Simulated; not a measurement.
# Simulated STM of Pd(110)-(2x1)-Ag surface alloy, part 2 of 2

Aim: Tersoff-Hamann images and vacuum spectra of Pd(110)-(2x1)-Ag surface alloy.

Plane-wave DFT, PBE, built-in PAW (the session's first sound run).

So far, work function, upper face (eV): step 2 (relaxation) 4.53; step 3 (images and spectra) 4.53.

## (5) A changed input: efield.ramp_width = 0.15

Another changed input: it repeats the earlier run that gave the images with efield.ramp_width from 0.06 to 0.15; its output block differs too.

Input file input.yaml:

```yaml
crystal:
  lattice:
    - [3.89, 0.0, 0.0]
    - [0.0, 5.5012907576, 0.0]
    - [0.0, 0.0, 22.8972907576]
  atoms:
    - { symbol: Pd, position: [0.0, 0.0, 0.3712229578] }
    - { symbol: Pd, position: [0.0, 0.5, 0.3712229578] }
    - { symbol: Pd, position: [0.5, 0.25, 0.4312878233] }
    - { symbol: Pd, position: [0.5, 0.75, 0.4312878233] }
    - { symbol: Pd, position: [0.0, 0.0, 0.4923782781] }
    - { symbol: Pd, position: [0.0, 0.5, 0.4945483304] }
    - { symbol: Pd, position: [0.5, 0.25039347, 0.5566525136] }
    - { symbol: Pd, position: [0.5, 0.74960653, 0.5566525136] }
    - { symbol: Pd, position: [0.0, 0.0, 0.6126166387] }
    - { symbol: Ag, position: [0.0, 0.5, 0.6222214013] }
kpoints:
  mp_grid: { grid: [16, 12, 1] }
hamiltonian:
  xc: pbe
scf:
  occupations: { method: fermi_dirac, width: 0.05 }
  convergence: { dr2_threshold: 1.0e-09 }
  n_extra_bands: 22
efield:
  axis: 3
  dipole_correction: true
  ramp_position: 0.97
  ramp_width: 0.15
output:
  band_densities: [{ e_range: [-1.0, 0] }, { e_range: [0, 1.0] }]
  write_potential: true
  write_density: true
  volumetric_format: npy
```

On the command line:

```sh
$ dft run input.yaml --threads 4 --pin off --max-ram 6144MiB --backend cpu --events-out ev --progress --plain --runs-dir out
```

Wall time 2.6 min (4 threads of Arm Neoverse V2, shared host); peak memory 3.7 GiB; 10 min of CPU time.

Numbers from this step:

* dipole along the normal: 0.02327 e·Å

Tip height over the top atom over a1 and a2. Constant current at the density 4.331e-05 e/Å^3, sample bias -1 V.

Ten even steps from '_' (3.33 Å) to '@' (3.63 Å):
```
@@@@@@@@%%%%##**++==--::::::::::::--==++**##%%%%@@@@@@
@@@@@@%%%%##****++==--::........::--==++****##%%%%@@@@
@@@@%%%%####**++==--::::........::::--==++**####%%%%@@
%%%%%%####**++++==--::..________..::--==++++**####%%%%
%%%%######**++==--::....________....::--==++**######%%
%%%%####****++==--::..____________..::--==++****####%%
%%%%####****++==--::..____________..::--==++****####%%
%%%%%%####**++==--::....________....::--==++**####%%%%
%%%%%%####**++==--::::..________..::::--==++**####%%%%
%%%%%%####**++++==--::..________..::--==++++**####%%%%
%%%%%%####**++==--::::..________..::::--==++**####%%%%
%%%%%%####**++==--::....________....::--==++**####%%%%
%%%%####****++==--::..____________..::--==++****####%%
%%%%####****++==--::..____________..::--==++****####%%
%%%%######**++==--::....________....::--==++**######%%
%%%%%%####**++++==--::..________..::--==++++**####%%%%
@@@@%%%%####**++==--::::........::::--==++**####%%%%@@
@@@@@@%%%%##****++==--::........::--==++****##%%%%@@@@
@@@@@@@@%%%%##**++==--::::::::::::--==++**##%%%%@@@@@@
@@@@@@@@%%%%##**++==----::::::::----==++**##%%%%@@@@@@
```
Columns: a1 from 0 to 0.963; rows upwards: a2 from 0 to 0.95.

Tip height over the top atom over a1 and a2. Constant current at the density 1.352e-04 e/Å^3, sample bias +1 V.

Ten even steps from '0' (3.38 Å) to '9' (3.61 Å):
```
776665433210000001233456667
776665433210000001233456667
777665433210000001233456677
777665443210000001234456677
777766543211000011234566777
888776544321111112344567788
988877654322111122345677888
999887665432211223456678899
999987765433222233456778999
999988765433222233456788999
999987765433222233456778999
999887665432211223456678899
988877654322111122345677888
888776544321111112344567788
777766543211000011234566777
777665443210000001234456677
777665433210000001233456677
776665433210000001233456667
776665433210000001233456667
776665433210000001233456667
```
Columns: a1 from 0 to 0.963; rows upwards: a2 from 0 to 0.95.

```
                                    quantity  this run  earlier run  difference
              work function, upper face (eV)     4.533        4.533      2.3e-5
              work function, lower face (eV)     4.730        4.730     -4.6e-5
               dipole along the normal (e·Å)   0.02327      0.02328     -6.1e-6
                decay constant at -1 V (Å⁻¹)     1.237        1.237      1.5e-6
corrugation at -1 V, setpoint from 3.5 Å (Å)    0.2973       0.2973     -8.3e-8
                decay constant at +1 V (Å⁻¹)     1.050        1.050     -9.7e-6
corrugation at +1 V, setpoint from 3.5 Å (Å)    0.2328       0.2328     -1.2e-5
```

Nothing in the table moves by 0.01 in its unit (for the dipole 0.5 % and 5e-5 e·Å).

## (6) Outcome

```yaml
work_function: 4.53 eV
filled_states_sample_bias_minus_0p3_v_setpoint_the_mean_density_at_3p5_a: corrugation 0.45 Å, highest over Pd
filled_states_sample_bias_minus_1_v_setpoint_the_mean_density_at_3p5_a: corrugation 0.30 Å, highest over Pd
filled_states_sample_bias_minus_2_v_setpoint_the_mean_density_at_3p5_a: corrugation 0.27 Å, highest over Ag
empty_states_sample_bias_plus_0p3_v_setpoint_the_mean_density_at_3p5_a: corrugation 0.17 Å, highest over Ag
empty_states_sample_bias_plus_1_v_setpoint_the_mean_density_at_3p5_a: corrugation 0.23 Å, highest over Ag
empty_states_sample_bias_plus_2_v_setpoint_the_mean_density_at_3p5_a: corrugation 0.22 Å, highest over Ag
```

What this shows: The bright spots lie over Pd or, by bias and height, over Ag in the filled states and over Ag in the empty states, with corrugations from 0.17 to 0.45 Å. Between 3 and 5 Å the density falls as exp(−2κz) with κ from 1.05 to 1.26 Å⁻¹, so the current drops by a factor of 8.1 to 12 per ångström. The Tersoff-Hamann model takes an s-wave tip and leaves out forces between tip and sample. The in-plane cell was held at the value typed in, not relaxed. Spin-orbit coupling is left out, which matters for the bands of elements this heavy.

[Logs are printed without paths, hosts, clocks, repeated set-up lines and the standing remarks that a program may print on its own settings, such as how far it seeks lower states.]

[Hosts, paths, dates, database ids (printed as entryN), source tags and the programs' standing remarks are cut or masked in the printed files.]
